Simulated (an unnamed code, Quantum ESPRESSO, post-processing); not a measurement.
Records of electronic-structure calculations.

## Zn chain with a O atom on top of one atom: ballistic transmission

The cell holds 14 atoms: 13 Zn and 1 O. Cell: a = 7.500 Å, b = 7.500 Å, c = 33.800 Å, α = 90.0°, β = 90.0°, γ = 90.0°. Regions: left lead, 6 atoms (6 Zn); channel, 2 atoms (1 Zn and 1 O); right lead, 6 atoms (6 Zn). Vacuum lies along a and b. The structure is stacked along c, and the current runs across the ab planes.

```
method                          : plane-wave DFT, PBE, GBRV ultrasoft pseudopotentials (and 3 further levels or steps)
program                         : Quantum ESPRESSO 7.5, the unnamed code and post-processing
settings of one run             : cutoff 34 Ry, smearing, Marzari-Vanderbilt smearing, smearing width 0.01 Ry, SCF threshold 1.00e-7 Ry, gbrv-pbe-1.5 potentials, 1×1×3 k-mesh, mpi ranks 4, pools 1, omp threads 1
notes                           : The geometry is as built, not relaxed, and the leads are short.
conductance by pwcond, in doubt : 0 G₀
conductance by unnamed          : 0 G₀
```

pwcond (PBE, GBRV ultrasoft) gives 0 G₀ and the unnamed code (PAW) 0 G₀ a cell at the Fermi level; both codes find a gap in the lead at the Fermi level, so the value says nothing about the junction. No independent third code was run. In the second code the Fermi level lies in a gap of the lead, so a small shift of that gap decides the value.

Wall times in the study that this comes from, which may hold more runs than are used here (PBE, Zn13O, 14 atoms), on shared hosts:

| program | run | k-mesh | cutoff | hardware | wall time |
| --- | --- | --- | --- | --- | --- |
| unnamed code | SCF and transmission | 1×1×4 | 420 eV | 4 threads of Arm Neoverse V2 | 47 s |

Each time is that of one step. Some steps read the files of earlier runs, which need not all be listed here.

[Logs are printed without paths, hosts, clocks, repeated set-up lines and the standing remarks that a program may print on its own settings, such as how far it seeks lower states.]

[Hosts, paths, dates, database ids (printed as entryN), source tags and the programs' standing remarks are cut or masked in the printed files.]

[Maps of the electrostatic potential energy from the unnamed code leave out the sawtooth potential of an applied field or a dipole correction, so their vacuum need not be flat; planar profiles and work functions include it.]
